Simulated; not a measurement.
# Sensitivity of the G0W0 gap of TeWS (2H monolayer (Janus))

Aim: change settings of a G0W0 run on TeWS (2H monolayer (Janus)) and see what moves.

Method: G0W0 on PBEsol, plane waves, PAW; PAW set soft_1.

In doubt: GW ran without a cut-off Coulomb interaction for the vacuum (step 4), so the values of those runs are not to be relied on.

**1. Set-up**

The cell holds 3 atoms: 1 W, 1 S and 1 Te. Cell: a = 3.317 Å, b = 3.317 Å, c = 30.000 Å, α = 90.0°, β = 90.0°, γ = 120.0°. Vacuum lies along c.

Structure file:

```cif
data_structure
_symmetry_space_group_name_H-M 'P 1'
_symmetry_Int_Tables_number 1
_cell_length_a 3.3167
_cell_length_b 3.3167
_cell_length_c 30.0000
_cell_angle_alpha 90.000
_cell_angle_beta 90.000
_cell_angle_gamma 120.000
_cell_volume 285.80
loop_
_atom_site_label
_atom_site_type_symbol
_atom_site_fract_x
_atom_site_fract_y
_atom_site_fract_z
_atom_site_occupancy
W1 W 0.33333 0.66667 0.50714 1
S2 S 0.66667 0.33333 0.55637 1
Te3 Te 0.66667 0.33333 0.44363 1
```

The structure was relaxed with PBEsol. The runs that relaxed it are not among those shown. Spin-orbit coupling is left out unless a step names it. The Coulomb interaction is cut off across the vacuum.

**2. The base run: 3×3×1 mesh, 257 empty bands, screening to 54 eV, PAW set soft_1 files**

G0W0 replaces the xc potential by the self-energy, built once from these orbitals. Only a window of levels is corrected, while the sums run over the empty bands that the input names. This step takes PAW set soft_1 files.

input.yaml reads:

```yaml
crystal:
  lattice:
    - [3.3167093228, 0.0, 0.0]
    - [-1.6583546614, 2.8723545305, 0.0]
    - [0.0, 0.0, 30.0]
  atoms:
    - { symbol: W, position: [0.3333333333, 0.6666666667, 0.5071411286] }
    - { symbol: S, position: [0.6666666667, 0.3333333333, 0.5563709437] }
    - { symbol: Te, position: [0.6666666667, 0.3333333333, 0.4436290563] }
  periodic: [true, true, false]
kpoints:
  mp_grid: { grid: [3, 3, 1] }
hamiltonian:
  xc: pbesol
  pseudopotentials: { kind: paw, paw: { folder: soft_1 }, xc_functional: pbe }
scf:
  occupations: { method: fixed }
gw:
  n_empty_bands: 257
  ecut_chi: 54.0
  qp_bands: [v2, c2]
  qp_kpoints: band_edges
  screening: { model: contour_deformation }
```

The run is started by

```sh
$ dft run input.yaml --threads 4 --pin off --max-ram 17510MiB --backend cpu --events-out ev --progress --plain --runs-dir out
```

Numbers of over 12 decimals in the logs are rounded to 6 here.

What it wrote:

```text
Engine: dft, aarch64-unknown-linux-gnu
Pseudopotentials: kind: paw
Pseudopotential: W, paw, valence charge 14, recommended cutoff 420 eV (normal), soft_1/W.paw
Pseudopotential: S, paw, valence charge 6, recommended cutoff 420 eV (normal), soft_1/S.paw
Pseudopotential: Te, paw, valence charge 16, recommended cutoff 420 eV (normal), soft_1/Te.paw
Functional definition: PBEsol
  exchange = pbesol_x
  correlation = pbesol_c
Crystal: 3 atoms, lattice volume = 285.803 Å³
Basis set: ecut = 420 eV, 5657 PW (Γ)
Bands: 22, of which v1, the nominal top of the filled ones, is band 18 counted from 1 (17 counted from 0)
Symmetry: 6 space group operations
Space group: P3m1 (ITA 156), of the structure as read, at distance tolerance 6.6e-5 Å
k-points: 3 of 9 (time reversal used)
Non-local potential: W, projectors of the file, l = 0: 3, l = 1: 2, l = 2: 2, l = 3: 1
Non-local potential: S, projectors of the file, l = 0: 2, l = 1: 2, l = 2: 1
Non-local potential: Te, projectors of the file, l = 0: 2, l = 1: 2, l = 2: 2, l = 3: 1
PAW form: soft (Blöchl's): semilocal exchange-correlation on the pseudo side does not see the compensation charge
PAW frozen core: W, regenerated for the run's functional, and the local potential with it (the file was generated under x = pbe(κ = 0.804, μ = 0.219515), c = pbe(β = 0.066725))
PAW frozen core: S, regenerated for the run's functional, and the local potential with it (the file was generated under x = pbe(κ = 0.804, μ = 0.219515), c = pbe(β = 0.066725))
PAW frozen core: Te, regenerated for the run's functional, and the local potential with it (the file was generated under x = pbe(κ = 0.804, μ = 0.219515), c = pbe(β = 0.066725))
PAW one-centre angular grid: W, 590 points (default); XC on 64 Gauss nodes
PAW one-centre angular grid: S, 110 points (default); XC on 64 Gauss nodes
PAW one-centre angular grid: Te, 590 points (default); XC on 64 Gauss nodes
Initial density: superposition of atomic densities (neutral atoms: chi_scale 0, normalization atom)
Initial wavefunctions: pseudopotential atomic-orbital guess
Functional: x = pbesol(κ = 0.804, μ = 0.123457), c = pbesol(β = 0.046)
SCF iter   1: F=—  HF=-18045.918500 eV  |F-HF|=—  |Δ(HF+E_count)|=         —  Δρ=1.68e-2  dr2=4.17e0  ethr=3.10e-3  ⟨swp⟩=6.7  Hψ=387  notcnv=0  defer=6
preconditioner: auto → Resta (q_TF=auto, 1.932 Å⁻¹)  ε∞=2.3  [insulator: Δε(μ)=1.354 eV  Ē_g=8.332 eV  n_scr=18 (ndim 8)  ℏωp=9.3 eV  f_vac=0.748  ε∞_Penn≈2.3  vacuum switching on, ρ_ref=5.0e-3 e/Å³]
SCF iter   2: F=—  HF=-18046.242563 eV  |F-HF|=—  |Δ(HF+E_count)|=   3.24e-1  Δρ=1.83e-2  dr2=1.08e1  ethr=3.10e-3  ⟨swp⟩=7.3  Hψ=251  notcnv=0  defer=4  recentre
[...]
SCF iter  11: F=-18045.324585 eV  HF=-18045.324585 eV  |F-HF|=4.29e-8  |Δ(HF+E_count)|=   4.22e-8  Δρ=5.22e-6  dr2=7.56e-8  ethr=2.78e-10  ⟨swp⟩=11.3  Hψ=469  notcnv=0
SCF 1 converged in 11 iterations: F = -18045.324585 eV  dr2 = 7.56e-8
[...]
NSCF: frozen V_eff on 3 k-points
G₀W₀ screening: q 1/3
[... further progress lines ...]
NSCF: frozen V_eff on 1 k-points
SCF converged after 11 iterations
Free energy (F): -18045.324585 eV
Harris-Foulkes:  -18045.324585 eV  (|F-HF|=4.29e-8)
Internal energy: -18045.324585 eV  (E = F + TS)
E sigma→0 (E₀):  -18045.324585 eV
Fermi energy:    -5.057048 eV
--- Per-component energies (eV) ---
  E_band       = -1019.832136
  E_kinetic    = 702.661601
  E_local      = -75207.750298  (includes V_loc(G=0)·N_el)
  E_nonlocal   = 81.385507
  E_hartree    = 37196.100971
  E_xc         = -476.030292
  E_vxc        = -416.451047  (∫ρ·V_xc dr)
  E_paw        = -13638.075175  (= ΣΔE_a)
  E_vpaw       = -571.865299  (= ΣTr[D̂ρ^β])
  E_aug_tail   = 0.000232  (compensation charges beyond the density's cutoff)
  E_ewald      = 33295.724253
  E_core_change = 0.658618  (= ΣΔE_core)
  E_smearing   = -0.000000  (= −TS)
  E_closure    = -0.000000  (closes the sum)
  Σ components = -18045.324585   (vs F -18045.324585, Δ=0.00e0)
--- Band table (eV) ---
  k-point 0: bands = [... 14 lower, -7.9050, -5.9197, -5.9197, -5.0570, -2.2382 (-2.2382°), -2.2382 (-2.2382°), -1.4187, -1.2505]
  k-point 1: bands = [... 14 lower, -8.0684, -7.2932, -6.1236, -5.9760, -3.4329, -2.7546, -1.6201, -0.8560]
  k-point 2: bands = [... 14 lower, -8.7450, -8.6262, -7.2894, -5.2959, -3.6263, -2.5852, -1.5475, -0.3822]
  ° read free of the cell's end (the report's vacuum.weakly_bound_levels)
--- G₀W₀: contour deformation, 7 samples at zero and on the imaginary axis and 1 off it, 9 q-points, 257 empty bands' worth ---
  eigenvalues of the whole cell's RPA ε∞ on this k-mesh (on a slab, of 1 + 4πα/V) = 1.1834, 4.9054, 4.9054; static W/v taken at q = 0 is 0.401097
  gw.qp_kpoints: band_edges: 3 of 3 stored k-points solved, in 1 pass; an edge of the gap read off the rows below is read off those points alone
    ik  band        ε_KS         Σx   Σc(E_QP)       V_xc       Z   E_QP_lin       E_QP  E_QP is
     0    17     -5.9197   -19.9890     1.5063   -18.7118  0.7099    -5.6925    -5.6906  root
     0    18     -5.0570   -17.6649     1.0727   -16.6833  0.7121    -4.9662    -4.9660  root
     0    19     -2.2382   -13.5645    -3.9733   -18.2293  0.7033    -1.5220    -1.5467  root
     0    20     -2.2382   -13.5645    -3.9733   -18.2293  0.7033    -1.5220    -1.5467  root
     1    17     -6.1236   -18.1316     1.6352   -16.5542  0.7000    -6.0661    -6.0659  root
     1    18     -5.9760   -18.5518     1.6844   -16.9944  0.7165    -5.8496    -5.8490  root
     1    19     -3.4329   -12.9296    -3.7218   -17.2202  0.7180    -2.8488    -2.8641  root
     1    20     -2.7546   -14.8127    -3.9302   -19.4375  0.7050    -2.0306    -2.0601  root
     2    17     -7.2894   -18.7895     2.4947   -16.2973  0.6924    -7.2867    -7.2868  root
     2    18     -5.2959   -18.1317     1.0209   -17.2695  0.7127    -5.1380    -5.1372  root
     2    19     -3.6263   -14.5784    -4.1843   -19.4934  0.7029    -2.8673    -2.8957  root
     2    20     -2.5852   -13.0596    -3.8241   -17.4601  0.7150    -1.9911    -2.0088  root
```

It took 18 s on 4 threads of Arm Neoverse V2, shared host; peak memory 1.6 GiB; 63 s of CPU time.

The column dr2 measures how far the density is from self-consistency, as an energy; F and HF (Harris–Foulkes) agree once it is small.

This step gave:

| Quantity | Value |
| --- | --- |
| bands summed | 275 |
| plane waves in the screening matrix | 209 |
| q-points in the mesh | 9 |
| G0W0 gap on the mesh | 2.070 eV |
| k of the valence top | 0, 0, 0 |
| k of the conduction bottom | 0.3333, 0.3333, 0 |
| starting gap on the mesh | 1.431 eV |
| Z at the valence top | 0.7121 |
| Z at the conduction bottom | 0.7029 |
| least direct G0W0 gap on the computed points | 2.242 eV |

The gap on the mesh goes from 1.43 eV to 2.07 eV, a correction of +0.64 eV. Between the two edge states, bare exchange in place of the xc potential would open the gap by 5.90 eV, and correlation takes back 5.26 eV.

**3. Variant: taller cell**

The cell differs from the one that the last finished run ended in (c 30.000 → 42.000 Å).

input.yaml, the sections that differ from step 2:

```yaml
crystal:
  lattice:
    - [3.3167093228, 0.0, 0.0]
    - [-1.6583546614, 2.8723545305, 0.0]
    - [0.0, 0.0, 42.0]
  atoms:
    - { symbol: W, position: [0.3333333333, 0.6666666667, 0.5051008061] }
    - { symbol: S, position: [0.6666666667, 0.3333333333, 0.5402649598] }
    - { symbol: Te, position: [0.6666666667, 0.3333333333, 0.4597350402] }
  periodic: [true, true, false]
gw:
  n_empty_bands: 360
  ecut_chi: 54.0
  qp_bands: [v2, c2]
  qp_kpoints: band_edges
  screening: { model: contour_deformation }
# kpoints, hamiltonian, scf: as in step 2
```

What it wrote:

```text
[...]
Crystal: 3 atoms, lattice volume = 400.124 Å³
Basis set: ecut = 420 eV, 7929 PW (Γ)
Bands: 22, of which v1, the nominal top of the filled ones, is band 18 counted from 1 (17 counted from 0)
[... 1 set-up line as in the run before ...]
[...]
k-points: 3 of 9 (time reversal used)
[...]
SCF iter   1: F=—  HF=-18045.916233 eV  |F-HF|=—  |Δ(HF+E_count)|=         —  Δρ=1.42e-2  dr2=4.16e0  ethr=3.10e-3  ⟨swp⟩=7.3  Hψ=400  notcnv=0  defer=6
[...]
SCF iter  11: F=-18045.324619 eV  HF=-18045.324619 eV  |F-HF|=1.68e-8  |Δ(HF+E_count)|=   9.62e-8  Δρ=1.80e-6  dr2=3.02e-8  ethr=2.78e-10  ⟨swp⟩=14.0  Hψ=432  notcnv=0
SCF 1 converged in 11 iterations: F = -18045.324619 eV  dr2 = 3.02e-8
[...]
NSCF: frozen V_eff on 3 k-points
G₀W₀ screening: q 1/3
[... further progress lines ...]
[...]
SCF converged after 11 iterations
Free energy (F): -18045.324619 eV
[...]
Internal energy: -18045.324619 eV  (E = F + TS)
E sigma→0 (E₀):  -18045.324619 eV
Fermi energy:    -5.056842 eV
[...]
--- Band table (eV) ---
  k-point 0: bands = [... 14 lower, -7.9049, -5.9195, -5.9195, -5.0568, -2.2380 (-2.2380°), -2.2380 (-2.2380°), -1.4208, -1.2504]
  k-point 1: bands = [... 14 lower, -8.0682, -7.2930, -6.1234, -5.9758, -3.4327, -2.7544, -1.6199, -0.8558]
  k-point 2: bands = [... 14 lower, -8.7448, -8.6260, -7.2892, -5.2957, -3.6261, -2.5850, -1.5473, -0.3821]
  ° read free of the cell's end (the report's vacuum.weakly_bound_levels)
[...]
bands read: the sum over 378 bands ends inside a degenerate multiplet in 1 slot, whose members it reads at an even weight; the widest, k=0: bands 378 to 379 (counted from 1) at 1/2 each
[...]
0    17     -5.9195   -19.9889     1.5025   -18.7117  0.7099    -5.6960    -5.6942  root
     0    18     -5.0568   -17.6648     1.0706   -16.6832  0.7120    -4.9681    -4.9679  root
     0    19     -2.2380   -13.5644    -3.9771   -18.2292  0.7033    -1.5258    -1.5502  root
     0    20     -2.2380   -13.5644    -3.9771   -18.2292  0.7033    -1.5258    -1.5502  root
     1    17     -6.1234   -18.1316     1.6322   -16.5541  0.6999    -6.0688    -6.0686  root
     1    18     -5.9758   -18.5517     1.6804   -16.9943  0.7165    -5.8534    -5.8529  root
     1    19     -3.4327   -12.9295    -3.7248   -17.2201  0.7179    -2.8518    -2.8669  root
     1    20     -2.7544   -14.8126    -3.9343   -19.4374  0.7049    -2.0350    -2.0640  root
     2    17     -7.2892   -18.7895     2.4929   -16.2973  0.6924    -7.2885    -7.2885  root
     2    18     -5.2957   -18.1316     1.0170   -17.2694  0.7126    -5.1418    -5.1410  root
     2    19     -3.6261   -14.5783    -4.1874   -19.4933  0.7029    -2.8704    -2.8985  root
     2    20     -2.5850   -13.0596    -3.8272   -17.4601  0.7150    -1.9941    -2.0117  root
```

Run time: 42 s. Hardware: 4 threads; peak memory 2.6 GiB.

The G0W0 gap on the mesh is 2.069 eV.

Against the base:

| setting | base | variant |
| --- | --- | --- |
| empty bands | 257 | 360 |
| cell height (Å) | 30.0 | 42.0 |

| quantity | variant | base |
| --- | --- | --- |
| starting gap on the mesh | 1.431 | 1.431 |
| G0W0 gap on the mesh | 2.069 | 2.070 |
| least direct G0W0 gap on the computed points | 2.242 | 2.242 |
| Z at the valence top | 0.712 | 0.712 |
| Z at the conduction bottom | 0.703 | 0.703 |

**4. Variant: repeated sheets, Coulomb interaction not cut**

The cell differs from the one that the last finished run ended in (c 42.000 → 27.400 Å).

input.yaml, the sections that differ from step 3:

```yaml
crystal:
  lattice:
    - [3.3167093228, 0.0, 0.0]
    - [-1.6583546614, 2.8723545305, 0.0]
    - [0.0, 0.0, 27.4]
  atoms:
    - { symbol: W, position: [0.3333333333, 0.6666666667, 0.5078187539] }
    - { symbol: S, position: [0.6666666667, 0.3333333333, 0.5617200114] }
    - { symbol: Te, position: [0.6666666667, 0.3333333333, 0.4382799886] }
  periodic: [true, true, true]
gw:
  n_empty_bands: 235
  ecut_chi: 54.0
  qp_bands: [v2, c2]
  qp_kpoints: band_edges
  screening: { model: contour_deformation }
# kpoints, hamiltonian, scf: as in step 3
```

What it wrote:

```text
[...]
Crystal: 3 atoms, lattice volume = 261.033 Å³
Basis set: ecut = 420 eV, 5191 PW (Γ)
Bands: 22, of which v1, the nominal top of the filled ones, is band 18 counted from 1 (17 counted from 0)
[... 1 set-up line as in the run before ...]
[...]
k-points: 3 of 9 (time reversal used)
[...]
SCF iter   1: F=—  HF=-18045.927633 eV  |F-HF|=—  |Δ(HF+E_count)|=         —  Δρ=1.78e-2  dr2=3.77e0  ethr=3.10e-3  ⟨swp⟩=5.0  Hψ=309  notcnv=0  defer=6
[...]
SCF iter  12: F=-18045.327509 eV  HF=-18045.327509 eV  |F-HF|=1.43e-8  |Δ(HF+E_count)|=   3.33e-8  Δρ=1.36e-6  dr2=2.22e-8  ethr=2.78e-10  ⟨swp⟩=9.0  Hψ=299  notcnv=0
SCF 1 converged in 12 iterations: F = -18045.327509 eV  dr2 = 2.22e-8
[...]
G₀W₀ screening: q 1/3
[... further progress lines ...]
[...]
SCF converged after 12 iterations
Free energy (F): -18045.327509 eV
[...]
Internal energy: -18045.327509 eV  (E = F + TS)
E sigma→0 (E₀):  -18045.327509 eV
Fermi energy:    -0.853859 eV
[...]
--- Band table (eV) ---
  k-point 0: bands = [... 14 lower, -3.6861, -1.7067, -1.7067, -0.8539, 1.9705, 1.9705, 2.9156, 2.9663]
  k-point 1: bands = [... 14 lower, -3.8593, -3.0764, -1.9159, -1.7617, 0.7852, 1.4581, 2.5892, 3.3566]
  k-point 2: bands = [... 14 lower, -4.5342, -4.4163, -3.0771, -1.0818, 0.5861, 1.6282, 2.6668, 3.8410]
[...]
0    17     -1.7067   -20.0579     1.5830   -18.7122  0.7106    -1.4712    -1.4694  root
     0    18     -0.8539   -17.7321     1.1495   -16.6716  0.7128    -0.7652    -0.7649  root
     0    19      1.9705   -13.5228    -4.0056   -18.2313  0.7042     2.6982     2.6734  root
     0    20      1.9705   -13.5228    -4.0056   -18.2313  0.7042     2.6982     2.6734  root
     1    17     -1.9159   -18.1830     1.7029   -16.5531  0.7008    -1.8432    -1.8430  root
     1    18     -1.7617   -18.6296     1.7586   -16.9975  0.7172    -1.6357    -1.6351  root
     1    19      0.7852   -12.8799    -3.7639   -17.2422  0.7185     1.4000     1.3835  root
     1    20      1.4581   -14.7754    -3.9590   -19.4382  0.7056     2.1909     2.1618  root
     2    17     -3.0771   -18.8847     2.5757   -16.2967  0.6927    -3.0898    -3.0894  root
     2    18     -1.0818   -18.2002     1.0943   -17.2741  0.7133    -0.9145    -0.9136  root
     2    19      0.5861   -14.5661    -4.2018   -19.4916  0.7037     1.3362     1.3097  root
     2    20      1.6282   -12.9796    -3.8666   -17.4615  0.7158     2.2629     2.2434  root
```

It took 12 s on 4 threads; peak memory 1.4 GiB.

Against the base:

| setting | base | variant |
| --- | --- | --- |
| empty bands | 257 | 235 |
| cell height (Å) | 30.0 | 27.4 |
| Coulomb cut-off | across the vacuum | none |

| quantity | variant | base |
| --- | --- | --- |
| starting gap on the mesh | 1.440 | 1.431 |
| G0W0 gap on the mesh | 2.075 | 2.070 |
| least direct G0W0 gap on the computed points | 2.223 | 2.242 |
| Z at the valence top | 0.713 | 0.712 |
| Z at the conduction bottom | 0.704 | 0.703 |

**5. Results**

```yaml
base: 2.07 eV, 18 s
taller_cell: 2.07 eV, 42 s
repeated_sheets_coulomb_interaction_not_cut: 2.07 eV, 12 s
```

Taller cell: the gap moves by −0.001 eV and the time by a factor of 2.4. The variant differs from the base in empty bands and cell height together, so the change can't be laid to one of them. Repeated sheets, Coulomb interaction not cut: the gap moves by +0.004 eV; such settings are too crude to quote. The variant differs from the base in empty bands, cell height and Coulomb cut-off together, so the change can't be laid to one of them. All runs here use a coarse mesh and modest cutoffs; they test settings and are not final values. Mesh or cutoff lie under what a gap needs, so these runs test behaviour and cost; their gaps are not to be quoted. The mesh in the plane is coarse for a sheet; gap and any exciton binding can still move on denser ones. The many-body steps are scalar-relativistic: spin-orbit coupling is not in them.

[Paths, hosts, dates, memory and timing lines, banners, echoed tables and standing remarks are left out of the program output.]

[Logs are printed without paths, hosts, clocks, repeated set-up lines and the standing remarks that a program may print on its own settings, such as how far it seeks lower states.]

[Runs of the session that timed out or met a known fault of the program may be left out.]

[Cells called generated may have been cut or substituted from an entry of the Crystallography Open Database or the Materials Project.]

[Hosts, paths, dates, database ids (printed as entryN), source tags and the programs' standing remarks are cut or masked in the printed files.]
